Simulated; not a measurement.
# Simulated STM of 1T-NiI2, 3 layers, AA, part 2 of 3

Wanted: filled- and empty-state images of 1T-NiI2, 3 layers, AA.

Plane-wave DFT, PBE-D4, built-in PAW (the session's first sound run).

So far, decay constant at +2 V (Å⁻¹): step 3 (images and spectra) 1.23.

## Step 4: Another functional: hamiltonian.xc = "r2scan"

This step: plane-wave DFT, r2SCAN, built-in PAW; Tersoff-Hamann images, but for the change named below.

The geometry is kept and the functional is r2SCAN; other changes against the main runs: but for the change named below files, cutoff 420 → 500 and no dispersion term, which doesn't act on the electrons.

Input file input.yaml:

```yaml
crystal:
  lattice:
    - [3.9046765168, 0.0, 0.0]
    - [-1.9523382584, 3.3815490571, 0.0]
    - [0.0, 0.0, 32.5382235525]
  atoms:
    - { symbol: I, position: [0.6666666667, 0.3333333333, 0.2612312251], spin: 0.22 }
    - { symbol: Ni, position: [0.0, 0.0, 0.3076835635], spin: 1.23 }
    - { symbol: I, position: [0.3333333333, 0.6666666667, 0.3539161678], spin: 0.21 }
    - { symbol: I, position: [0.6666666667, 0.3333333333, 0.4538786545], spin: -0.2 }
    - { symbol: Ni, position: [0.0, 0.0, 0.5], spin: -1.2 }
    - { symbol: I, position: [0.3333333333, 0.6666666667, 0.5461213455], spin: -0.2 }
    - { symbol: I, position: [0.6666666667, 0.3333333333, 0.6460838322], spin: 0.21 }
    - { symbol: Ni, position: [0.0, 0.0, 0.6923164365], spin: 1.23 }
    - { symbol: I, position: [0.3333333333, 0.6666666667, 0.7387687749], spin: 0.22 }
magnetization:
  spin_polarized: true
kpoints:
  mp_grid: { grid: [18, 18, 1] }
hamiltonian:
  xc: r2scan
scf:
  occupations: { method: fermi_dirac, width: 0.05 }
  convergence: { dr2_threshold: 1.0e-09 }
  n_extra_bands: 16
efield:
  axis: 3
  dipole_correction: true
  ramp_position: 0.97
  ramp_width: 0.06
output:
  band_densities: [{ e_range: [-2.0, 0] }, { e_range: [0, 2.0] }]
  write_potential: true
  write_density: true
  volumetric_format: npy
```

On the command line:

```console
dft run input.yaml --threads 4 --pin off --max-ram 12288MiB --backend cpu --events-out ev --progress --plain --runs-dir out
```

The job ended after 7.1 min (4 threads of Arm Neoverse V2, shared host; peak memory 4.6 GiB; 28 min of CPU time).

Numbers from this step:

```yaml
total_moment: 2.000 μB
dipole_along_the_normal: 1.55e-7 e·Å
decay_constant_at_minus_2_v: 1.419 Å⁻¹
decay_constant_at_plus_2_v: 1.232 Å⁻¹
```

Tip height over the top atom over a1 and a2. Constant current at the density 1.764e-04 e/Å^3, sample bias -2 V.

Ten even steps from '_' (2.72 Å) to '@' (3.24 Å), each cell a mean:
```
____....::----==++++******########******++++==--::::..______
__....::--==++++****##################****++==----::..______
..::::--==++****####%%%%%%%%%%%%%%####****++==----::....____
::--====++**####%%%%%%@@@@@@@@%%%%%%##****++==--::::........
--==++++**####%%%%@@@@@@@@@@@@@@%%%%##****++==--::::......::
==++++**##%%%%@@@@@@@@@@@@@@@@@@%%%%##**++++==--::::..::::--
==++**##%%%%@@@@@@@@@@@@@@@@@@%%%%####**++==--::::::::::--==
++**####%%%%@@@@@@@@@@@@@@@@@@%%####**++====--::::::::::--==
++**##%%%%@@@@@@@@@@@@@@@@@@%%%%##**++====--::::..::::--==++
****##%%%%@@@@@@@@@@@@@@%%%%####**++====--::......::::--==++
**####%%%%%%@@@@@@@@%%%%%%####**++====--::........::----==++
****####%%%%%%%%%%%%%%####****++==--::::..........::----==++
****##################****++++==--::::..______....::----==++
++********####********++++==----::....________....::----==++
++++++++****++++++++====----::::....__________....::::--====
======++++++========----::::......____________....::::----==
--------------------::::::........................::::::----
::::::::::::::::::::::::::......................::::::::::::
..................::::::::::::::::::::::::::::::::::........
________........::::::--------========--------::::::......__
__________....::::----======++++++++========----::::....____
________..::::----====++++++******++++++++====--::::..______
```
Columns: a1 from 0 to 0.967; rows upwards: a2 from 0 to 0.967.

Tip height over the top atom over a1 and a2. Constant current at the density 1.936e-04 e/Å^3, sample bias -2 V, tip polarisation 0.4 along the up spin.

Ten even steps from '_' (2.72 Å) to '@' (3.24 Å), each cell a mean:
```
____....::----==++++******########******++++==--::::..______
__....::--==++++****##################****++==----::..______
..::::--==++****####%%%%%%%%%%%%%%####****++==----::....____
::--====++**####%%%%%%@@@@@@@@%%%%%%##****++==--::::........
--==++++**####%%%%@@@@@@@@@@@@@@%%%%##****++==--::::......::
==++++**##%%%%@@@@@@@@@@@@@@@@@@%%%%##**++++==--::::..::::--
==++**##%%%%@@@@@@@@@@@@@@@@@@%%%%####**++==--::::..::::----
++**####%%%%@@@@@@@@@@@@@@@@@@%%####**++==----::::..::::--==
++**##%%%%@@@@@@@@@@@@@@@@@@%%%%##**++====--::....::::--==++
****##%%%%@@@@@@@@@@@@@@%%%%####**++====--::......::::--==++
****##%%%%%%@@@@@@@@%%%%%%####**++====--::........::::--==++
****####%%%%%%%%%%%%%%####****++==--::::..____....::----==++
++**##################****++====--::....________..::----==++
++********####********++++==----::..____________..::::--==++
++++++++****++++++++====----::....______________..::::--====
======++++++========----::::....______________....::::------
--------------------::::::........________........::::::::--
::::::::::::::::::::::..............................::::::::
....................::::::::::::::::::::::::::::::..........
________........::::::------------------------::::::......__
__________....::::----========++++++========----::::....____
________..::::----====++++++******++++++++====--::::..______
```
Columns: a1 from 0 to 0.967; rows upwards: a2 from 0 to 0.967.

Tip height over the top atom over a1 and a2. Constant current at the density 7.154e-05 e/Å^3, sample bias +2 V.

Ten even steps from '0' (2.86 Å) to '9' (3.16 Å), each cell a mean:
```
000122344556666666655443211000
011233455667777777665443211000
112344567778888877765543211000
223456678888998887765543211111
234567788999999887765443211112
345677889999999887765432211122
456678899999999887654432211223
456788999999998876654322112234
567788999999988766543221112234
567788999999887665432211112334
567788899888776654321111112344
567778888877665433211000112344
566777777766554322100000112344
556666666655443211000000112334
445555555443322110000000112234
344444444332221100000000112233
333333332222111100000011112222
222222222111111111111111111222
111111111111222222222221111111
000001111222233333333222211110
000001122233444444443332211100
000011223344555555544433211000
```
Columns: a1 from 0 to 0.967; rows upwards: a2 from 0 to 0.967.

Tip height over the top atom over a1 and a2. Constant current at the density 4.423e-05 e/Å^3, sample bias +2 V, tip polarisation 0.4 along the up spin.

Values in Å, 12 rows by 16 columns, each cell a mean:
```
2.87 2.90 2.94 2.98 3.02 3.05 3.07 3.07 3.07 3.06 3.03 3.00 2.96 2.92 2.88 2.86
2.91 2.95 3.00 3.04 3.08 3.10 3.12 3.12 3.11 3.09 3.05 3.01 2.96 2.92 2.89 2.88
2.96 3.01 3.06 3.10 3.13 3.14 3.15 3.14 3.12 3.09 3.05 3.00 2.95 2.92 2.90 2.92
3.00 3.05 3.10 3.13 3.15 3.16 3.16 3.15 3.12 3.08 3.03 2.98 2.94 2.91 2.92 2.95
3.03 3.08 3.12 3.14 3.16 3.16 3.15 3.13 3.09 3.04 2.99 2.94 2.91 2.91 2.93 2.98
3.04 3.09 3.12 3.13 3.14 3.13 3.12 3.08 3.04 2.99 2.94 2.91 2.89 2.91 2.95 2.99
3.04 3.07 3.09 3.10 3.10 3.08 3.06 3.02 2.98 2.93 2.89 2.87 2.88 2.91 2.95 3.00
3.02 3.04 3.05 3.05 3.04 3.02 2.99 2.96 2.92 2.88 2.86 2.86 2.87 2.91 2.94 2.98
2.98 2.99 2.99 2.99 2.97 2.96 2.93 2.91 2.88 2.87 2.86 2.87 2.88 2.91 2.93 2.96
2.93 2.93 2.93 2.93 2.92 2.92 2.91 2.90 2.90 2.89 2.89 2.90 2.90 2.91 2.92 2.92
2.88 2.88 2.89 2.90 2.91 2.92 2.94 2.95 2.95 2.95 2.95 2.94 2.93 2.91 2.90 2.89
2.86 2.87 2.89 2.92 2.95 2.98 3.00 3.01 3.01 3.01 2.99 2.97 2.95 2.91 2.89 2.87
```
Columns: a1 from 0 to 0.967; rows upwards: a2 from 0 to 0.967.

Site moment by atom:

| atom | site moment (μB) |
| --- | --- |
| I1 | 0.19 |
| Ni2 | 1.39 |
| I3 | 0.18 |
| I4 | -0.18 |
| Ni5 | -1.38 |
| I6 | -0.18 |
| I7 | 0.18 |
| Ni8 | 1.39 |
| I9 | 0.19 |

The gap is 1.14 eV.

## Step 5: Another functional: hamiltonian.xc = "rpbe"

This step: plane-wave DFT, RPBE, built-in PAW; Tersoff-Hamann images, but for the change named below.

The geometry is kept and the functional is RPBE; other changes against the main runs: but for the change named below files and no dispersion term, which doesn't act on the electrons.

Changes to input.yaml since step 4:

```diff
@@ -20,3 +20,3 @@
 hamiltonian:
-  xc: r2scan
+  xc: rpbe
 scf:
```

Wall time 3.3 min (4 threads); peak memory 3.2 GiB.

Numbers from this step:

```yaml
energy_at_zero_smearing: -62667.2714 eV
total_moment: 1.997 μB
dipole_along_the_normal: -3.31e-7 e·Å
decay_constant_at_minus_2_v: 1.328 Å⁻¹
decay_constant_at_plus_2_v: 1.207 Å⁻¹
```

Tip height over the top atom over a1 and a2. Constant current at the density 2.545e-04 e/Å^3, sample bias -2 V.

Ten even steps from '0' (2.70 Å) to '9' (3.24 Å):
```
001123455666777666554321100
011234566777777776654321100
112345667788888776654321100
123456778888888877654321111
234567788999998877654321111
345677889999998877654322122
456678899999998876654322223
456788999999998876543322233
567789999999998776543222234
567889999999988765433222334
667889999999887665432222345
677889999998877654322222345
677889999988776543322223345
677888888887765433211123345
667788888776654432111123445
667777777766543321111123345
566677766655433211001123345
556666665544332110001123344
455555554433221110011122334
444444443332221111111222333
333333333222221111112222233
222222222222222222222222222
111111222222233333322222221
111111122233333433333222111
000011223334444444433322110
000011233445555555443321100
000112344556666665544321100
```
Columns: a1 from 0 to 0.963; rows upwards: a2 from 0 to 0.963.

Tip height over the top atom over a1 and a2. Constant current at the density 2.838e-04 e/Å^3, sample bias -2 V, tip polarisation 0.4 along the up spin.

Ten even steps from '0' (2.71 Å) to '9' (3.24 Å):
```
001123455666777666554321100
011234566777777776654321100
112345667788888776654321100
123456778888888877654321111
234567788999998877654321111
345677889999998877654322122
456678899999998876654322223
456788999999998876543222223
567789999999998776543222234
567889999999988765433222334
667889999999887665432222345
677889999998877654322222345
677889999988776543221122345
677888888887765432211122345
667788888776654332111123345
667777777766543321101123345
566677766655432211001122345
556666665544322110001122344
455555554433221100001122334
444444443332211111111122333
333333332222211111111222223
222222222222222222222222222
111111222222222332222222221
111111122233333333333222111
000011222334444444433222110
000011233445555555443321100
000112344556666665544321100
```
Columns: a1 from 0 to 0.963; rows upwards: a2 from 0 to 0.963.

Tip height over the top atom over a1 and a2. Constant current at the density 1.042e-04 e/Å^3, sample bias +2 V.

Values in Å, 12 rows by 16 columns, each cell a mean:
```
2.83 2.87 2.92 2.97 3.02 3.06 3.08 3.09 3.09 3.07 3.04 3.00 2.95 2.90 2.85 2.83
2.89 2.94 3.00 3.05 3.10 3.13 3.14 3.15 3.13 3.11 3.06 3.01 2.96 2.90 2.86 2.85
2.95 3.01 3.06 3.12 3.15 3.17 3.18 3.17 3.15 3.12 3.06 3.01 2.94 2.89 2.87 2.89
3.00 3.06 3.11 3.16 3.19 3.20 3.20 3.18 3.15 3.10 3.04 2.98 2.92 2.88 2.89 2.93
3.04 3.09 3.14 3.17 3.19 3.19 3.18 3.15 3.11 3.05 2.99 2.93 2.88 2.88 2.91 2.97
3.05 3.10 3.14 3.16 3.17 3.16 3.14 3.10 3.05 2.99 2.92 2.87 2.85 2.88 2.93 2.99
3.05 3.08 3.11 3.13 3.12 3.10 3.07 3.02 2.97 2.91 2.85 2.83 2.83 2.87 2.93 2.99
3.02 3.05 3.06 3.06 3.05 3.03 2.99 2.94 2.89 2.84 2.81 2.80 2.83 2.87 2.92 2.97
2.97 2.98 2.99 2.98 2.97 2.94 2.91 2.87 2.84 2.82 2.81 2.82 2.84 2.87 2.91 2.94
2.91 2.91 2.91 2.91 2.90 2.89 2.88 2.87 2.86 2.86 2.86 2.86 2.87 2.88 2.89 2.90
2.85 2.85 2.86 2.87 2.88 2.90 2.92 2.93 2.93 2.94 2.93 2.92 2.90 2.88 2.87 2.86
2.82 2.83 2.86 2.90 2.93 2.97 3.00 3.01 3.02 3.01 2.99 2.97 2.93 2.89 2.86 2.83
```
Columns: a1 from 0 to 0.963; rows upwards: a2 from 0 to 0.963.

Tip height over the top atom over a1 and a2. Constant current at the density 6.536e-05 e/Å^3, sample bias +2 V, tip polarisation 0.4 along the up spin.

Ten even steps from '_' (2.79 Å) to '@' (3.20 Å):
```
____....::--====++++**************++++====--::....____
__....::--==++++****############****++++==--::....____
....::--==++****######%%%%%%######****++==--::........
..::--==++****####%%%%%%%%%%%%####****++==--::........
::--==++****##%%%%%%@@@@@@%%%%%%##****++==--::........
--==++****##%%%%@@@@@@@@@@@@%%%%##****++==--::......::
--==++**##%%%%@@@@@@@@@@@@@@%%%%##**++==----::::::::--
==++**####%%@@@@@@@@@@@@@@@@%%####**++==--::::::::::--
==++**##%%%%@@@@@@@@@@@@@@%%%%##**++====--::::::::--==
++**####%%@@@@@@@@@@@@@@@@%%####**++==--::::..::::--==
++**##%%%%@@@@@@@@@@@@@@%%%%##**++==--::::....::::--==
++**##%%%%@@@@@@@@@@@@%%%%##**++====--::......::--====
****##%%%%%%@@@@@@%%%%%%##****++==--::........::--==++
****####%%%%%%%%%%%%####****++==--::....__....::--==++
++**######%%%%%%######**++++==--::..________..::--==++
++****############****++====--::..__________..::--====
++++**************++++====--::..____________..::--====
==++++********++++====----::..______________..::----==
====++++++++++======--::::....____________....::::--==
--============------::::....______________....::::----
----------------::::::........________........::::::--
::::::::::::::::::::..........................::::::::
..............::::::::::::::::::::::::::::::::::::....
..............::::::::::--------------::::::::::......
______........::::------============------::::........
______......::----========++++++========----::......__
______....::----====++++++****++++++====----::....____
```
Columns: a1 from 0 to 0.963; rows upwards: a2 from 0 to 0.963.

The gap is 0.41 eV.

## Step 6: The same run with other settings

This step: plane-wave DFT, PBE-D4, built-in PAW; Tersoff-Hamann images.

A run with a changed input: it repeats the earlier run that gave the images with kpoints.mp_grid.grid from [18, 18, 1] to [5, 5, 1]; its output block differs too.

Changes to input.yaml since step 5:

```diff
@@ -18,5 +18,6 @@
 kpoints:
-  mp_grid: { grid: [18, 18, 1] }
+  mp_grid: { grid: [5, 5, 1] }
 hamiltonian:
-  xc: rpbe
+  xc: pbe
+  dispersion: d4
 scf:
```

Elapsed: 28 s, on 4 threads; peak memory 1.3 GiB.

| quantity | this run | earlier run | difference |
| --- | --- | --- | --- |
| total moment (μB) | 1.986 | 1.994 | -0.0076 |
| decay constant at -2 V (Å⁻¹) | 1.341 | 1.340 | 0.0013 |
| corrugation at -2 V, setpoint from 3 Å (Å) | 0.5250 | 0.5258 | -8.1e-4 |
| corrugation at -2 V, setpoint from 3 Å, polarised tip (Å) | 0.5155 | 0.5134 | 0.0021 |
| decay constant at +2 V (Å⁻¹) | 1.231 | 1.227 | 0.0037 |
| corrugation at +2 V, setpoint from 3 Å (Å) | 0.4026 | 0.3997 | 0.0029 |

Nothing in the table moves by 0.01 in its unit. The run took 22 SCF cycles against 19.

The change did no harm here.

(Part 2 of 3 ends here.)

[Logs are printed without paths, hosts, clocks, repeated set-up lines and the standing remarks that a program may print on its own settings, such as how far it seeks lower states.]

[Hosts, paths, dates, database ids (printed as entryN), source tags and the programs' standing remarks are cut or masked in the printed files.]
